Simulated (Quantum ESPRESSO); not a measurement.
# Simulated XPS, UPS and emission spectra of Na3AsBr6, part 9 of 11

Wanted: projected DOS of Na3AsBr6, weighted into photoemission and X-ray emission spectra, at several levels of theory.

Quantum ESPRESSO 7.5; DFT, PBE, plane waves, ultrasoft GBRV pseudopotentials, scalar-relativistic (the session's first sound run).

So far. Step 6 (With spin–orbit coupling: self-consistent run): The run ends at a pressure of -0.06 GPa, with forces up to 0.0052 eV/Å. Step 10 (With LDA: self-consistent run): At this level the gap is 2.37 eV on the k-mesh of the self-consistent run, which can miss the band edges.

## (11) With LDA: levels for the DOS

Level of this step: DFT, LDA, plane waves, ultrasoft GBRV pseudopotentials, scalar-relativistic (Quantum ESPRESSO).

The levels for the density of states are solved on the fixed potential, without another SCF cycle.

File nscf.in:

```
&control
  calculation = 'nscf'
  prefix = 'pes'
  outdir = './tmp'
  pseudo_dir = './pp'
  verbosity = 'high'
/
&system
  ibrav = 0
  nat = 10
  ntyp = 3
  ecutwfc = 40.0
  ecutrho = 200.0
  occupations = 'smearing'
  nbnd = 61
  smearing = 'fd'
  degauss = 0.00147
/
&electrons
  conv_thr = 6e-08
  mixing_beta = 0.5
  electron_maxstep = 120
  diago_full_acc = .true.
/
ATOMIC_SPECIES
Br 79.9040 br_lda_v1.4.uspp.F.UPF
As 74.9216 as_lda_v1.uspp.F.UPF
Na 22.9898 na_lda_v1.5.uspp.F.UPF
CELL_PARAMETERS angstrom
 0.000000000 5.507640000 5.507640000
 5.507640000 0.000000000 5.507640000
 5.507640000 5.507640000 0.000000000
ATOMIC_POSITIONS crystal
Br 0.759626000 0.759626000 0.240374000
Br 0.759626000 0.240374000 0.759626000
Br 0.240374000 0.759626000 0.240374000
Br 0.240374000 0.759626000 0.759626000
Br 0.240374000 0.240374000 0.759626000
Br 0.759626000 0.240374000 0.240374000
As 0.000000000 0.000000000 0.000000000
Na 0.500000000 0.500000000 0.500000000
Na 0.250000000 0.250000000 0.250000000
Na 0.750000000 0.750000000 0.750000000
K_POINTS automatic
6 6 6 0 0 0
```

Started as:

```sh
$ OMP_NUM_THREADS=1 mpirun -n 4 pw.x -nk 4 -in nscf.in > nscf.out
```

The program printed:

```text
[banner, memory and clock lines left out]
Program PWSCF v.7.5 starts

          URL

     Atomic positions and unit cell read from directory:
     ./tmp/pes.save/

     Message from routine setup:
     using ibrav=0 with symmetry is DISCOURAGED, use correct ibrav instead

     G-vector sticks info

     bravais-lattice index     =            0
     lattice parameter (alat)  =      14.7190  a.u.
     unit-cell volume          =    2254.8790 (a.u.)^3
     number of atoms/cell      =           10
     number of atomic types    =            3
     number of electrons       =        74.00
     number of Kohn-Sham states=           61
     kinetic-energy cutoff     =      40.0000  Ry
     charge density cutoff     =     200.0000  Ry
     Exchange-correlation=  SLA  PZ   NOGX NOGC
                           (   1   1   0   0   0   0   0)

     celldm(1)=  14.719037  celldm(2)=   0.000000  celldm(3)=   0.000000
     celldm(4)=   0.000000  celldm(5)=   0.000000  celldm(6)=   0.000000

     crystal axes: (cart. coord. in units of alat)
               a(1) = (   0.000000   0.707107   0.707107 )
               a(2) = (   0.707107   0.000000   0.707107 )
               a(3) = (   0.707107   0.707107   0.000000 )

     reciprocal axes: (cart. coord. in units 2 pi/alat)
               b(1) = ( -0.707107  0.707107  0.707107 )
               b(2) = (  0.707107 -0.707107  0.707107 )
               b(3) = (  0.707107  0.707107 -0.707107 )

     PseudoPot. # 1 for Br read from file:
     ./pp/br_lda_v1.4.uspp.F.UPF
     Pseudo is Ultrasoft + core correction, Zval =  7.0
     Generated by new atomic code, or converted to UPF format
     Using radial grid of  879 points,  6 beta functions with:
                l(1) =   0
                l(2) =   0
                l(3) =   1
                l(4) =   1
                l(5) =   2
                l(6) =   2
     Q(r) pseudized with  8 coefficients,  rinner =    1.100   1.100   1.100
                                                       1.100   1.100

     PseudoPot. # 2 for As read from file:
     ./pp/as_lda_v1.uspp.F.UPF
     Pseudo is Ultrasoft + core correction, Zval =  5.0
     Generated by new atomic code, or converted to UPF format
     Using radial grid of  875 points,  6 beta functions with:
                l(1) =   0
                l(2) =   0
                l(3) =   1
                l(4) =   1
                l(5) =   2
                l(6) =   2
     Q(r) pseudized with  8 coefficients,  rinner =    1.300   1.300   1.300
                                                       1.300   1.300

     PseudoPot. # 3 for Na read from file:
     ./pp/na_lda_v1.5.uspp.F.UPF
     Pseudo is Ultrasoft, Zval =  9.0
     Generated by new atomic code, or converted to UPF format
     Using radial grid of  819 points,  5 beta functions with:
                l(1) =   0
                l(2) =   0
                l(3) =   1
                l(4) =   1
                l(5) =   2
     Q(r) pseudized with  8 coefficients,  rinner =    1.250   1.250   1.250
                                                       1.250   1.250

     atomic species   valence    mass     pseudopotential
     Br                7.00    79.90400     Br( 1.00)
     As                5.00    74.92160     As( 1.00)
     Na                9.00    22.98980     Na( 1.00)

     48 Sym. Ops., with inversion, found

                                    s                        frac. trans.

      isym =  1     identity

 cryst.   s( 1) = (     1          0          0      )
                  (     0          1          0      )
                  (     0          0          1      )

 cart.    s( 1) = (  1.0000000 -0.0000000  0.0000000 )
                  ( -0.0000000  1.0000000  0.0000000 )
                  ( -0.0000000  0.0000000  1.0000000 )

      isym =  2     180 deg rotation - cart. axis [0,0,1]

 cryst.   s( 2) = (     0          1         -1      )
                  (     1          0         -1      )
                  (     0          0         -1      )

 cart.    s( 2) = ( -1.0000000  0.0000000  0.0000000 )
                  (  0.0000000 -1.0000000  0.0000000 )
                  (  0.0000000 -0.0000000  1.0000000 )

      isym =  3     180 deg rotation - cart. axis [0,1,0]

 cryst.   s( 3) = (     0         -1          1      )
                  (     0         -1          0      )
                  (     1         -1          0      )

 cart.    s( 3) = ( -1.0000000 -0.0000000 -0.0000000 )
                  (  0.0000000  1.0000000 -0.0000000 )
                  (  0.0000000  0.0000000 -1.0000000 )

      isym =  4     180 deg rotation - cart. axis [1,0,0]

 cryst.   s( 4) = (    -1          0          0      )
                  (    -1          0          1      )
                  (    -1          1          0      )

 cart.    s( 4) = (  1.0000000  0.0000000 -0.0000000 )
                  ( -0.0000000 -1.0000000 -0.0000000 )
                  ( -0.0000000 -0.0000000 -1.0000000 )

      isym =  5     180 deg rotation - cart. axis [1,1,0]

 cryst.   s( 5) = (    -1          0          1      )
[...]
cart.    s( 5) = ( -0.0000000  1.0000000 -0.0000000 )
[...]
isym =  6     180 deg rotation - cart. axis [1,-1,0]

 cryst.   s( 6) = (     0         -1          0      )
[...]
cart.    s( 6) = (  0.0000000 -1.0000000 -0.0000000 )
[...]
isym =  7      90 deg rotation - cart. axis [0,0,-1]

 cryst.   s( 7) = (     0          1          0      )
[...]
cart.    s( 7) = (  0.0000000  1.0000000  0.0000000 )
[...]
isym =  8      90 deg rotation - cart. axis [0,0,1]

 cryst.   s( 8) = (     1          0         -1      )
[...]
cart.    s( 8) = ( -0.0000000 -1.0000000  0.0000000 )
[...]
isym =  9     180 deg rotation - cart. axis [1,0,1]

 cryst.   s( 9) = (    -1          1          0      )
[...]
cart.    s( 9) = (  0.0000000  0.0000000  1.0000000 )
[...]
isym = 10     180 deg rotation - cart. axis [-1,0,1]

 cryst.   s(10) = (     0          0         -1      )
[...]
cart.    s(10) = ( -0.0000000  0.0000000 -1.0000000 )
[...]
isym = 11      90 deg rotation - cart. axis [0,1,0]

 cryst.   s(11) = (     0          0          1      )
[...]
cart.    s(11) = ( -0.0000000 -0.0000000  1.0000000 )
[...]
isym = 12      90 deg rotation - cart. axis [0,-1,0]

 cryst.   s(12) = (     1         -1          0      )
[...]
k(   10) = (   0.4714045   0.0000000  -0.0000000), wk =   0.0555556
        k(   11) = (  -0.1178511  -0.5892557   0.5892557), wk =   0.2222222
        k(   12) = (  -0.0000000  -0.4714045   0.4714045), wk =   0.1111111
        k(   13) = (  -0.7071068   0.0000000   0.0000000), wk =   0.0277778
        k(   14) = (  -0.2357023  -0.4714045   0.7071068), wk =   0.2222222
        k(   15) = (  -0.1178511  -0.3535534   0.5892557), wk =   0.2222222
        k(   16) = (  -0.7071068   0.2357023   0.0000000), wk =   0.1111111

                       cryst. coord.
[...]
k(    9) = (  -0.0000000   0.1666667  -0.1666667), wk =   0.1111111
        k(   10) = (  -0.0000000   0.3333333   0.3333333), wk =   0.0555556
        k(   11) = (   0.0000000   0.3333333  -0.5000000), wk =   0.2222222
        k(   12) = (   0.0000000   0.3333333  -0.3333333), wk =   0.1111111
        k(   13) = (   0.0000000  -0.5000000  -0.5000000), wk =   0.0277778
        k(   14) = (   0.1666667   0.3333333  -0.5000000), wk =   0.2222222
        k(   15) = (   0.1666667   0.3333333  -0.3333333), wk =   0.2222222
        k(   16) = (   0.1666667  -0.5000000  -0.3333333), wk =   0.1111111

     Dense  grid:   107779 G-vectors     FFT dimensions: (  72,  72,  72)

     Smooth grid:    77233 G-vectors     FFT dimensions: (  60,  60,  60)

     Dynamical RAM for                 wfc:       8.97 MB

     Dynamical RAM for     wfc (w. buffer):       8.97 MB

     Dynamical RAM for           str. fact:       4.93 MB

     Dynamical RAM for           local pot:       0.00 MB

     Dynamical RAM for          nlocal pot:      24.25 MB

     Dynamical RAM for                qrad:       3.41 MB

     Dynamical RAM for          rho,v,vnew:      13.48 MB

     Dynamical RAM for           G-vectors:       6.76 MB

     Dynamical RAM for          h,s,v(r/c):       0.68 MB

     Dynamical RAM for          <psi|beta>:       0.15 MB

     Dynamical RAM for                 psi:      17.93 MB

     Dynamical RAM for                hpsi:      17.93 MB

     Dynamical RAM for                spsi:      17.93 MB

     Dynamical RAM for      wfcinit/wfcrot:      18.02 MB

     Dynamical RAM for           addusdens:      80.17 MB

     The potential is recalculated from file :
     ./tmp/pes.save/charge-density

     Starting wfcs are   43 randomized atomic wfcs +   18 random wfcs

     Band Structure Calculation
     Davidson diagonalization with overlap

     Computing kpt #:     1  of     4 on this pool

     Computing kpt #:     2  of     4 on this pool

     Computing kpt #:     3  of     4 on this pool

     Computing kpt #:     4  of     4 on this pool

     ethr =  8.11E-11,  avg # of iterations = 70.1

     End of band structure calculation

          k = 0.0000 0.0000 0.0000 (  9577 PWs)   bands (ev):

   -50.3432 -50.3432 -48.9235 -22.8140 -22.8140 -22.8140 -22.8139 -22.8139
   -22.8139 -21.4383 -21.4383 -21.4383 -13.3341 -12.5062 -12.5062 -12.5062
   -12.2749 -12.2749  -8.8600  -2.9214  -2.9214  -2.9214  -1.3512  -1.3512
    -1.3512  -0.4694  -0.3055  -0.3055   0.0357   0.0357   0.0357   0.0845
     0.0845   0.0845   0.7185   0.7185   0.7185   3.6581   3.7739   3.7739
     3.7739   4.4977   7.5618   7.5618   7.7089   7.7089   7.7089   8.5292
     8.7473   8.7473   8.7473   8.9063   8.9063   8.9063   9.5430   9.5430
     9.5430  11.2989  11.2989  11.2989  12.0115

     occupation numbers
     1.0000   1.0000   1.0000   1.0000   1.0000   1.0000   1.0000   1.0000
     1.0000   1.0000   1.0000   1.0000   1.0000   1.0000   1.0000   1.0000
     1.0000   1.0000   1.0000   1.0000   1.0000   1.0000   1.0000   1.0000
     1.0000   1.0000   1.0000   1.0000   1.0000   1.0000   1.0000   1.0000
     1.0000   1.0000   1.0000   1.0000   1.0000   0.0000   0.0000   0.0000
     0.0000   0.0000   0.0000   0.0000   0.0000   0.0000   0.0000   0.0000
     0.0000   0.0000   0.0000   0.0000   0.0000   0.0000   0.0000   0.0000
     0.0000   0.0000   0.0000   0.0000   0.0000

          k = 0.1179 0.1179-0.1179 (  9618 PWs)   bands (ev):

   -50.3432 -50.3432 -48.9235 -22.8140 -22.8140 -22.8140 -22.8139 -22.8139
   -22.8139 -21.4384 -21.4383 -21.4383 -13.3163 -12.5351 -12.4979 -12.4979
[...]
9.6663  10.9820  10.9820  11.5141  11.7468

     occupation numbers
[...]
0.0000   0.0000   0.0000   0.0000   0.0000

          k = 0.2357 0.2357-0.2357 (  9657 PWs)   bands (ev):

[...]
10.0547  10.3908  10.3908  11.3219  11.7424

     occupation numbers
[...]
0.0000   0.0000   0.0000   0.0000   0.0000

          k =-0.3536-0.3536 0.3536 (  9684 PWs)   bands (ev):

[...]
10.3148  10.7946  10.7946  11.1481  11.3897

     occupation numbers
[...]
0.0000   0.0000   0.0000   0.0000   0.0000

          k = 0.2357 0.0000-0.0000 (  9637 PWs)   bands (ev):

[...]
9.6339  11.0089  11.0089  11.4288  11.4955

     occupation numbers
[...]
0.0000   0.0000   0.0000   0.0000   0.0000

          k = 0.3536 0.1179-0.1179 (  9633 PWs)   bands (ev):

[...]
10.0245  10.4635  10.5683  11.1945  11.3505

     occupation numbers
[...]
0.0000   0.0000   0.0000   0.0000   0.0000

          k =-0.2357-0.4714 0.4714 (  9624 PWs)   bands (ev):

[...]
10.3607  10.5547  10.7253  11.1927  11.3813

     occupation numbers
[...]
0.0000   0.0000   0.0000   0.0000   0.0000

          k =-0.1179-0.3536 0.3536 (  9615 PWs)   bands (ev):

[...]
10.2683  10.4774  10.4878  11.3636  11.6054

     occupation numbers
[...]
0.0000   0.0000   0.0000   0.0000   0.0000

          k = 0.0000-0.2357 0.2357 (  9625 PWs)   bands (ev):

[...]
occupation numbers
[...]
k = 0.4714 0.0000-0.0000 (  9605 PWs)   bands (ev):

[...]
occupation numbers
[...]
k =-0.1179-0.5893 0.5893 (  9646 PWs)   bands (ev):

[...]
occupation numbers
[...]
k =-0.0000-0.4714 0.4714 (  9649 PWs)   bands (ev):

[...]
occupation numbers
[...]
k =-0.7071 0.0000 0.0000 (  9640 PWs)   bands (ev):

[...]
10.1654  10.2386  10.8264  10.9997  10.9997

     occupation numbers
[...]
0.0000   0.0000   0.0000   0.0000   0.0000

          k =-0.2357-0.4714 0.7071 (  9628 PWs)   bands (ev):

[...]
10.2760  10.3238  10.5294  11.0577  11.2141

     occupation numbers
[...]
0.0000   0.0000   0.0000   0.0000   0.0000

          k =-0.1179-0.3536 0.5893 (  9640 PWs)   bands (ev):

[...]
10.4159  10.6427  10.7811  10.9150  11.3909

     occupation numbers
[...]
0.0000   0.0000   0.0000   0.0000   0.0000

          k =-0.7071 0.2357 0.0000 (  9650 PWs)   bands (ev):

[...]
8.3306   8.5155   9.0916   9.5286   9.5739   9.8136  10.1008  10.2827
    10.3972  10.4059  10.4430  10.8558  11.2802

     occupation numbers
     1.0000   1.0000   1.0000   1.0000   1.0000   1.0000   1.0000   1.0000
     1.0000   1.0000   1.0000   1.0000   1.0000   1.0000   1.0000   1.0000
     1.0000   1.0000   1.0000   1.0000   1.0000   1.0000   1.0000   1.0000
     1.0000   1.0000   1.0000   1.0000   1.0000   1.0000   1.0000   1.0000
     1.0000   1.0000   1.0000   1.0000   1.0000   0.0000   0.0000   0.0000
     0.0000   0.0000   0.0000   0.0000   0.0000   0.0000   0.0000   0.0000
     0.0000   0.0000   0.0000   0.0000   0.0000   0.0000   0.0000   0.0000
     0.0000   0.0000   0.0000   0.0000   0.0000

     the Fermi energy is     2.4061 ev
     (compare with:     2.4062 eV, computed in scf)

     XML data file, pseudopotentials, collected wavefunctions

                                        0.00s GPU  (     271 calls)
```

The job ended after 26 s (4 MPI ranks of AMD EPYC 9B45 (Zen 5), shared host).

(Continued in part 10 of 11.)

[Logs are printed without paths, hosts, clocks, repeated set-up lines and the standing remarks that a program may print on its own settings, such as how far it seeks lower states.]

[Hosts, paths, dates, database ids (printed as entryN), source tags and the programs' standing remarks are cut or masked in the printed files.]

[Maps of the electrostatic potential energy from the unnamed code leave out the sawtooth potential of an applied field or a dipole correction, so their vacuum need not be flat; work functions include it.]

[Peak lists hold at most the 14 tallest peaks of each spectrum; further lines can be left out.]
